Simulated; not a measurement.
**The 1T-NiTe2 bilayer (AA) under a gate**

How does the 1T-NiTe2 bilayer (AA) take up charge from its gate?

Program: an electronic-structure code. Level of theory: plane-wave DFT, PBE-D3(BJ), built-in PAW, in the first sound run; inputs show where later runs differ. Results are calculated unless marked as measured.

Most raw output is cut from this account.

## Step 1: The structure

The cell holds 6 atoms: 4 Te and 2 Ni. Its edges and angles: a = 3.780 Å, b = 3.780 Å, c = 47.608 Å, α = 90.0°, β = 90.0°, γ = 120.0°. Regions: layer 1: 1T-NiTe2, 3 atoms (2 Te and 1 Ni); layer 2: 1T-NiTe2, 3 atoms (2 Te and 1 Ni). Vacuum lies along c.

## Step 2: Relaxing the slab

The starting cell is a guess, so the in-plane lattice and the atoms are relaxed first, with the slab cut off from its images along the normal.

File input.yaml:

```yaml
crystal:
  lattice:
    - [3.78, 0.0, 0.0]
    - [-1.89, 3.2735760263, 0.0]
    - [0.0, 0.0, 47.6079233207]
  atoms:
    - { symbol: Te, position: [0.6666666667, 0.3333333333, 0.4127464218] }
    - { symbol: Ni, position: [0.0, 0.0, 0.4390441627] }
    - { symbol: Te, position: [0.3333333333, 0.6666666667, 0.4653419035] }
    - { symbol: Te, position: [0.6666666667, 0.3333333333, 0.5346580965] }
    - { symbol: Ni, position: [0.0, 0.0, 0.5609558373] }
    - { symbol: Te, position: [0.3333333333, 0.6666666667, 0.5872535782] }
  periodic: [true, true, false]
kpoints:
  mp_grid: { grid: [12, 12, 1] }
hamiltonian:
  xc: pbe
  dispersion: d3bj
scf:
  occupations: { method: fermi_dirac, width: 0.05 }
  convergence: { dr2_threshold: 1.0e-09 }
relax:
  f_tol: 0.004
  max_steps: 90
  cell: {}
output:
  write_potential: true
  write_density: true
  volumetric_format: npy
```

On the command line:

```bash
$ dft run input.yaml --threads 4 --pin off --max-ram 16384MiB --backend cpu --events-out ev --progress --plain --runs-dir out
```

Wall time 1.8 min (4 threads of Arm Neoverse V1, shared host); peak memory 1.5 GiB.

The steps of the relaxation:

| step | energy less that of the first step (eV) | largest force component (eV/Å) | volume (Å³) |
| --- | --- | --- | --- |
| 1 | 0.0000 | 1.0705 | 589.11 |
| 2 | -0.2437 | 0.2658 | 586.53 |
| 3 | -0.3258 | 0.1569 | 582.40 |
| 4 | -0.3345 | 0.0788 | 585.39 |
| 5 | -0.3388 | 0.0494 | 592.35 |
| 6 | -0.3394 | 0.0051 | 593.68 |
| 7 | -0.3394 | 0.0015 | 593.76 |
| 8* | -0.3397 | 0.0015 | 593.76 |

Relaxation steps marked * repeat the geometry before them on a plane-wave basis chosen anew for their cell, so energy and pressure can jump there.

Forces are held to the 12 operations that the run works with; a distortion that breaks them can't arise in this run.

| cell as run | before | after | change |
| --- | --- | --- | --- |
| a (Å) | 3.780 | 3.795 | +0.4 % |
| b (Å) | 3.780 | 3.795 | +0.4 % |

The atoms that moved most (Å, along periodic axes as changes of fractional coordinates times the final cell, across vacuum about the mean position):

| atom | dx | dy | dz | length |
| --- | --- | --- | --- | --- |
| Te3 | 0.000 | 0.000 | 0.369 | 0.369 |
| Te4 | 0.000 | 0.000 | -0.369 | 0.369 |
| Ni5 | 0.000 | 0.000 | -0.310 | 0.310 |
| Ni2 | 0.000 | 0.000 | 0.310 | 0.310 |
| Te1 | 0.000 | 0.000 | 0.199 | 0.199 |
| Te6 | 0.000 | 0.000 | -0.199 | 0.199 |

The relaxed structure:

```cif
data_structure
_symmetry_space_group_name_H-M 'P 1'
_symmetry_Int_Tables_number 1
_cell_length_a 3.7949
_cell_length_b 3.7949
_cell_length_c 47.6079
_cell_angle_alpha 90.000
_cell_angle_beta 90.000
_cell_angle_gamma 120.000
_cell_volume 593.76
loop_
_atom_site_label
_atom_site_type_symbol
_atom_site_fract_x
_atom_site_fract_y
_atom_site_fract_z
_atom_site_occupancy
Te1 Te 0.66667 0.33333 0.41693 1
Ni2 Ni 0.00000 0.00000 0.44555 1
Te3 Te 0.33333 0.66667 0.47309 1
Te4 Te 0.66667 0.33333 0.52691 1
Ni5 Ni 0.00000 0.00000 0.55445 1
Te6 Te 0.33333 0.66667 0.58307 1
```

Numbers from this step:

- energy at zero smearing: -39602.7461 eV

The lattice constant a goes from 3.780 to 3.795 Å.

## Step 3: Gated layer, added electrons 0, start network

The slab is cut off from its images along the normal. A charged sheet stands for each gate, the layer takes the opposite charge, and a barrier ahead of the sheet keeps electrons from leaking to it. The uncharged case sets the zero; a dense mesh is needed because few carriers fill a small part of the zone.

The cell differs from the one that the last finished run ended in (c 47.608 → 46.210 Å).

File input.yaml:

```yaml
crystal:
  lattice:
    - [3.7949016228, 0.0, 0.0]
    - [-1.8974508114, 3.2864812102, 0.0]
    - [0.0, 0.0, 46.2098038971]
  atoms:
    - { symbol: Te, position: [0.6666666667, 0.3333333333, 0.4144142235] }
    - { symbol: Ni, position: [0.0, 0.0, 0.4439017766] }
    - { symbol: Te, position: [0.3333333333, 0.6666666667, 0.4722791804] }
    - { symbol: Te, position: [0.6666666667, 0.3333333333, 0.5277208196] }
    - { symbol: Ni, position: [0.0, 0.0, 0.5560982234] }
    - { symbol: Te, position: [0.3333333333, 0.6666666667, 0.5855857765] }
  periodic: [true, true, false]
  symmetry: { detect: true }
kpoints:
  mp_grid: { grid: [42, 42, 1] }
  band_path:
    path: [[0, 0, 0], [0.5, 0, 0], [0.33333333, 0.33333333, 0], [0, 0, 0]]
    npoints: 16
hamiltonian:
  xc: pbe
  dispersion: d3bj
scf:
  occupations: { method: fermi_dirac, width: 0.02585 }
  convergence: { dr2_threshold: 1.0e-10 }
output:
  forces: true
  eigenvalues: true
  dos: { projected: true, e_range: [-3, 3], de: 0.01 }
  write_potential: true
  write_density: true
  volumetric_format: npy
  elf: true
external_charges:
  - { charge: 0, barrier: 10, axis: 3, height: 30.56, sigma: 0.25 }
```

Wall time 6.2 min (4 threads); peak memory 3.7 GiB.

This step gave:

```
energy at zero smearing                                                             : -39602.7348 eV
potential beyond the upper barrier and gate, less the barrier, from the Fermi level : 4.453 eV
```

Running mean over a fixed 2.7 Å (it still follows the layers) of the planar mean; beyond a gate it holds the 10 eV model barrier. Electron's electrostatic potential energy less the Fermi level against z:

| z (Å) | electron's electrostatic potential energy less the Fermi level (eV) |
| --- | --- |
| 4 | 4.53 |
| 5 | 4.53 |
| 6 | 4.53 |
| 7 | 4.53 |
| 8 | 4.53 |
| 9 | 4.53 |
| 10 | 4.53 |
| 11 | 4.53 |
| 12 | 4.53 |
| 13 | 4.53 |
| 14 | 4.53 |
| 15 | 4.53 |
| 16 | 4.47 |
| 17 | 3.63 |
| 18 | 1.57 |
| 19 | -2.10 |
| 20 | -5.20 |
| 21 | -5.30 |
| 22 | -2.77 |
| 23 | -1.08 |
| 24 | -2.17 |
| 25 | -5.13 |
| 26 | -5.27 |
| 27 | -3.04 |
| 28 | 1.05 |
| 29 | 3.19 |
| 30 | 7.32 |
| 31 | 11.1 |
| 32 | 14.2 |
| 33 | 14.5 |
| 34 | 14.5 |
| 35 | 14.5 |
| 36 | 14.5 |
| 37 | 14.5 |
| 38 | 14.5 |
| 39 | 14.5 |
| 40 | 14.5 |
| 41 | 14.5 |
| 42 | 14.5 |

The density of states has structure finer than the step of the table below, so its rows give means over 0.2 eV, whole bins alone (the curve runs from -3 to 1.99 eV). Peaks (eV: height): -2.77: 12.4, -2.49: 15.5, -2.08: 46.0, -1.80: 19.1, -1.62: 16.9, 0.83: 8.98, 1.48: 10.1.

Density of states against energy, zero at the Fermi level; means over each step:

| energy (eV) | density of states (states/eV a cell) |
| --- | --- |
| -2.8 | 7.69 |
| -2.6 | 7.83 |
| -2.4 | 9.19 |
| -2.2 | 11.2 |
| -2.0 | 15.8 |
| -1.8 | 10.7 |
| -1.6 | 8.07 |
| -1.4 | 5.25 |
| -1.2 | 4.79 |
| -1.0 | 5.18 |
| -0.8 | 3.17 |
| -0.6 | 2.53 |
| -0.4 | 1.80 |
| -0.2 | 3.04 |
| 0.0 | 4.41 |
| 0.2 | 4.43 |
| 0.4 | 3.55 |
| 0.6 | 2.19 |
| 0.8 | 5.28 |
| 1.0 | 4.43 |
| 1.2 | 4.54 |
| 1.4 | 5.86 |
| 1.6 | 4.27 |
| 1.8 | 2.75 |

Projected DOS per atom over height of the atomic layer and energy from the Fermi level. Layers: Te Ni Te Te Ni Te from below.

Ten even steps from '_' (0.1 states/eV) to '@' (6.4 states/eV), each cell a mean:
```
____________
..__....__..
..__....__..
..__....__..
..__....__..
..__....__..
____________
..________..
....____....
____________
____________
____________
____________
............
__..____..__
..--____--..
..++____++..
__@@____@@__
__##____##__
..==____==..
..--....--..
__::____::__
```
Columns: height of the atomic layer (Å) from 19.1 to 27.1 (not evenly spaced); rows upwards: energy from the Fermi level (eV) from -2.98 to 1.97.

The electronic bands at the labelled points (eV, zero at the Fermi level):

| point | band 47 | band 48 | band 49 | band 50 | band 51 | band 52 | band 53 | band 54 |
| --- | --- | --- | --- | --- | --- | --- | --- | --- |
| Γ | 0.00 | 0.39 | 0.39 | 1.18 | 1.33 | 1.33 | 1.69 | 1.69 |
| halfway | -1.18 | -1.14 | -0.73 | -0.19 | -0.03 | 1.04 | 1.40 | 1.77 |
| M | -2.08 | -2.00 | -1.98 | -1.10 | 0.36 | 0.84 | 1.16 | 1.72 |
| halfway | -1.96 | -1.79 | -1.63 | -1.30 | 0.20 | 0.41 | 0.84 | 1.51 |
| K | -1.79 | -1.79 | -1.57 | -1.57 | -0.12 | -0.12 | 1.28 | 1.28 |
| halfway | -1.37 | -1.32 | -0.96 | -0.42 | 0.42 | 0.61 | 0.82 | 1.74 |
| Γ | 0.00 | 0.39 | 0.39 | 1.18 | 1.33 | 1.33 | 1.69 | 1.69 |

ELF in the ca plane at fractional y = 0.000, with atoms of Ni within 0.2 Å of it. It is the smooth field of the valence electrons, not physical close to the nuclei.

Ten even steps from '0' (0.00) to '9' (0.68), each cell a mean:
```
00000000000000000012223575322100012224763222
00000000000000000124442333244310124432332344
00000000000000012467775323577632257763234777
00000000000000136898877535788753478875346788
00000000000000247998777535777864587775346778
00000000000000147998777535777764577775346778
00000000000000124688886434688742367875336788
00000000000000001245653232366421145643323565
00000000000000000012332454233210013323543233
00000000000000000001223796322100012235974221
```
Columns run along c (16.0 Å, from fractional 0.26 to 0.60 of the cell), rows up along a (3.8 Å). Atoms in or near the plane, at fractional coordinates: Ni at (0.44, 0.00), Ni at (0.56, 0.00).

Valence density in the ca plane at fractional y = 0.000, with atoms of Ni within 0.2 Å of it. It is the smooth field of the valence electrons, not physical close to the nuclei.

Ten steps, logarithmic in the rise over the least value, from '0' (0 e/Å³) to '9' (45 e/Å³), each cell a mean:
```
00000000000000000000013787310000000025874100
00000000000000000000001343100000000012432100
00000000000000000000011111110000000011111100
00000000000000000000111000111000001110001111
00000000000000000001111000111100011110000111
00000000000000000001111000111100001110000111
00000000000000000000111111111000000111111110
00000000000000000000001222100000000011221100
00000000000000000000002565200000000014663100
00000000000000000000013898310000000026995100
```
Columns run along c (16.0 Å, from fractional 0.26 to 0.60 of the cell), rows up along a (3.8 Å). Atoms in or near the plane, at fractional coordinates: Ni at (0.44, 0.00), Ni at (0.56, 0.00).

Electrostatic potential energy in the ca plane at fractional y = 0.000, with atoms of Ni within 0.2 Å of it. With pseudopotentials it is smooth inside the atoms' cores, unlike the true potential.

Values in eV, 6 rows by 16 columns, each cell a mean:
```
  0   0   0   0   0   0  -1  -3 -38 -29  -2  -1  -2 -29 -38  -3
  0   0   0   0   0   0  -2  -5  -9  -8  -5  -2  -5  -8  -9  -5
  0   0   0   0   0   0  -4 -12  -5  -7 -11  -4 -11  -7  -5 -12
  0   0   0   0   0   0  -3 -10  -5  -6  -9  -4  -9  -6  -5 -10
  0   0   0   0   0   0  -1  -4 -16 -12  -4  -2  -4 -12 -16  -4
  0   0   0   0   0   0  -1  -3 -44 -35  -2  -1  -2 -35 -44  -3
```
Columns run along c (16.0 Å, from fractional 0.26 to 0.60 of the cell; values clipped at the 3rd and 97th percentile), rows up along a (3.8 Å). Atoms in or near the plane, at fractional coordinates: Ni at (0.44, 0.00), Ni at (0.56, 0.00).

There is no gap.

## Step 4: Gated layer, added electrons 1×10¹³ per cm²

input.yaml, as its differences from that of step 3:

```diff
@@ -14,2 +14,3 @@
   symmetry: { detect: true }
+total_charge: -0.012472
 kpoints:
@@ -28,3 +29,2 @@
   eigenvalues: true
-  dos: { projected: true, e_range: [-3, 3], de: 0.01 }
   write_potential: true
@@ -32,4 +32,4 @@
   volumetric_format: npy
-  elf: true
 external_charges:
   - { charge: 0, barrier: 10, axis: 3, height: 30.56, sigma: 0.25 }
+  - { charge: 0.012472, axis: 3, height: 32.06, sigma: 0.5 }
```

It took 6.3 min on 4 threads; peak memory 3.7 GiB.

This step gave:

| Quantity | Value |
| --- | --- |
| energy at zero smearing | -39602.7865 eV |
| potential beyond the upper barrier and gate, less the barrier, from the Fermi level | 3.799 eV |

The electronic bands at the labelled points (eV, zero at the Fermi level):

| point | band 47 | band 48 | band 49 | band 50 | band 51 | band 52 | band 53 | band 54 |
| --- | --- | --- | --- | --- | --- | --- | --- | --- |
| Γ | 0.00 | 0.39 | 0.39 | 1.17 | 1.33 | 1.33 | 1.69 | 1.69 |
| halfway | -1.19 | -1.14 | -0.73 | -0.20 | -0.03 | 1.04 | 1.40 | 1.77 |
| M | -2.08 | -2.00 | -1.98 | -1.10 | 0.36 | 0.84 | 1.16 | 1.71 |
| halfway | -1.96 | -1.79 | -1.63 | -1.30 | 0.19 | 0.41 | 0.83 | 1.51 |
| K | -1.79 | -1.79 | -1.57 | -1.57 | -0.12 | -0.12 | 1.27 | 1.28 |
| halfway | -1.37 | -1.32 | -0.96 | -0.42 | 0.42 | 0.61 | 0.82 | 1.74 |
| Γ | 0.00 | 0.39 | 0.39 | 1.17 | 1.33 | 1.33 | 1.69 | 1.69 |

Against the uncharged case this takes +0.65 V.

## Step 5: Gated layer, added electrons 3×10¹³ per cm²

input.yaml, as its differences from that of step 4:

```diff
@@ -14,3 +14,3 @@
   symmetry: { detect: true }
-total_charge: -0.012472
+total_charge: -0.037416
 kpoints:
@@ -34,2 +34,2 @@
   - { charge: 0, barrier: 10, axis: 3, height: 30.56, sigma: 0.25 }
-  - { charge: 0.012472, axis: 3, height: 32.06, sigma: 0.5 }
+  - { charge: 0.037416, axis: 3, height: 32.06, sigma: 0.5 }
```

The job ended after 8.2 min (4 threads; peak memory 3.7 GiB; 32 min of CPU time).

Against the uncharged case this takes +1.95 V.

## Step 6: Gated layer, added electrons 6×10¹³ per cm²

input.yaml, as its differences from that of step 5:

```diff
@@ -14,3 +14,3 @@
   symmetry: { detect: true }
-total_charge: -0.037416
+total_charge: -0.074831
 kpoints:
@@ -34,2 +34,2 @@
   - { charge: 0, barrier: 10, axis: 3, height: 30.56, sigma: 0.25 }
-  - { charge: 0.037416, axis: 3, height: 32.06, sigma: 0.5 }
+  - { charge: 0.074831, axis: 3, height: 32.06, sigma: 0.5 }
```

It took 7 min on 4 threads; peak memory 3.7 GiB.

The electronic bands at the labelled points (eV, zero at the Fermi level):

| point | band 47 | band 48 | band 49 | band 50 | band 51 | band 52 | band 53 | band 54 |
| --- | --- | --- | --- | --- | --- | --- | --- | --- |
| Γ | 0.00 | 0.39 | 0.39 | 1.13 | 1.33 | 1.33 | 1.69 | 1.69 |
| halfway | -1.21 | -1.14 | -0.73 | -0.22 | -0.06 | 1.03 | 1.38 | 1.77 |
| M | -2.08 | -2.01 | -1.97 | -1.11 | 0.35 | 0.83 | 1.14 | 1.71 |
| halfway | -1.95 | -1.79 | -1.63 | -1.30 | 0.18 | 0.40 | 0.82 | 1.49 |
| K | -1.79 | -1.79 | -1.58 | -1.56 | -0.14 | -0.12 | 1.25 | 1.27 |
| halfway | -1.37 | -1.33 | -0.97 | -0.44 | 0.42 | 0.60 | 0.79 | 1.73 |
| Γ | 0.00 | 0.39 | 0.39 | 1.13 | 1.33 | 1.33 | 1.69 | 1.69 |

Against the uncharged case this takes +3.85 V.

## Step 7: Gated layer, added electrons 10×10¹³ per cm²

input.yaml, as its differences from that of step 6:

```diff
@@ -14,3 +14,3 @@
   symmetry: { detect: true }
-total_charge: -0.074831
+total_charge: -0.124719
 kpoints:
@@ -34,2 +34,2 @@
   - { charge: 0, barrier: 10, axis: 3, height: 30.56, sigma: 0.25 }
-  - { charge: 0.074831, axis: 3, height: 32.06, sigma: 0.5 }
+  - { charge: 0.124719, axis: 3, height: 32.06, sigma: 0.5 }
```

Run time: 6.8 min. Hardware: 4 threads; peak memory 3.7 GiB.

Running mean over a fixed 2.7 Å (it still follows the layers) of the planar mean; beyond a gate it holds the 10 eV model barrier. The electron's electrostatic potential energy less the Fermi level by z:

z (Å), electron's electrostatic potential energy less the Fermi level (eV) and a bar from the least value:
```
        4       4.56 #####################
        5       4.56 #####################
        6       4.56 #####################
        7       4.56 #####################
        8       4.56 #####################
        9       4.56 #####################
       10       4.56 #####################
       11       4.56 #####################
       12       4.56 #####################
       13       4.56 #####################
       14       4.56 #####################
       15       4.55 #####################
       16       4.49 #####################
       17       3.65 ###################
       18       1.59 ###############
       19      -2.08 #######
       20      -5.18 
       21      -5.28 
       22      -2.75 #####
       23      -1.07 #########
       24      -2.16 #######
       25      -5.12 
       26      -5.27 
       27      -3.10 #####
       28       0.67 #############
       29       1.96 ################
       30       4.67 #####################
       31       6.78 ##########################
       32       8.66 ##############################
       33       8.30 #############################
       34       8.17 #############################
       35       8.16 #############################
       36       8.16 #############################
       37       8.16 #############################
       38       8.16 #############################
       39       8.16 #############################
       40       8.16 #############################
       41       8.16 #############################
       42       8.16 #############################
```

Against the uncharged case this takes +6.29 V.

## Step 8: Gated layer, added electrons -1×10¹³ per cm²

input.yaml, as its differences from that of step 7:

```diff
@@ -14,3 +14,3 @@
   symmetry: { detect: true }
-total_charge: -0.124719
+total_charge: 0.012472
 kpoints:
@@ -34,2 +34,2 @@
   - { charge: 0, barrier: 10, axis: 3, height: 30.56, sigma: 0.25 }
-  - { charge: 0.124719, axis: 3, height: 32.06, sigma: 0.5 }
+  - { charge: -0.012472, axis: 3, height: 32.06, sigma: 0.5 }
```

It took 6 min on 4 threads; peak memory 3.6 GiB; 24 min of CPU time.

Electronic bands along the path, in eV, zero at the Fermi level:

| point | band 47 | band 48 | band 49 | band 50 | band 51 | band 52 | band 53 | band 54 |
| --- | --- | --- | --- | --- | --- | --- | --- | --- |
| Γ | 0.00 | 0.39 | 0.39 | 1.19 | 1.33 | 1.33 | 1.69 | 1.69 |
| halfway | -1.18 | -1.14 | -0.73 | -0.19 | -0.02 | 1.04 | 1.40 | 1.78 |
| M | -2.08 | -2.00 | -1.98 | -1.09 | 0.37 | 0.84 | 1.17 | 1.72 |
| halfway | -1.96 | -1.79 | -1.62 | -1.30 | 0.20 | 0.41 | 0.84 | 1.51 |
| K | -1.79 | -1.79 | -1.57 | -1.57 | -0.12 | -0.11 | 1.28 | 1.28 |
| halfway | -1.37 | -1.31 | -0.95 | -0.41 | 0.43 | 0.62 | 0.83 | 1.74 |
| Γ | 0.00 | 0.39 | 0.39 | 1.19 | 1.33 | 1.33 | 1.69 | 1.69 |

Against the uncharged case this takes -0.66 V.

## Step 9: Gated layer, added electrons -3×10¹³ per cm²

input.yaml, as its differences from that of step 8:

```diff
@@ -14,3 +14,3 @@
   symmetry: { detect: true }
-total_charge: 0.012472
+total_charge: 0.037416
 kpoints:
@@ -34,2 +34,2 @@
   - { charge: 0, barrier: 10, axis: 3, height: 30.56, sigma: 0.25 }
-  - { charge: -0.012472, axis: 3, height: 32.06, sigma: 0.5 }
+  - { charge: -0.037416, axis: 3, height: 32.06, sigma: 0.5 }
```

Run time: 8 min. Hardware: 4 threads; peak memory 3.6 GiB.

Against the uncharged case this takes -1.99 V.

[end of part 1 of 2]

[Logs are printed without paths, hosts, clocks, repeated set-up lines and the standing remarks that a program may print on its own settings, such as how far it seeks lower states.]

[Hosts, paths, dates, database ids (printed as entryN), source tags and the programs' standing remarks are cut or masked in the printed files.]

[Maps of the electrostatic potential energy from the program leave out the sawtooth potential of an applied field or a dipole correction, so their vacuum need not be flat; planar profiles and work functions include it.]

[The density of states shown here was stored with 400 of the rows of the run's finer table, so its peaks can read low, often by over a quarter, or be missed, and its means over a window can be off by a tenth or more.]
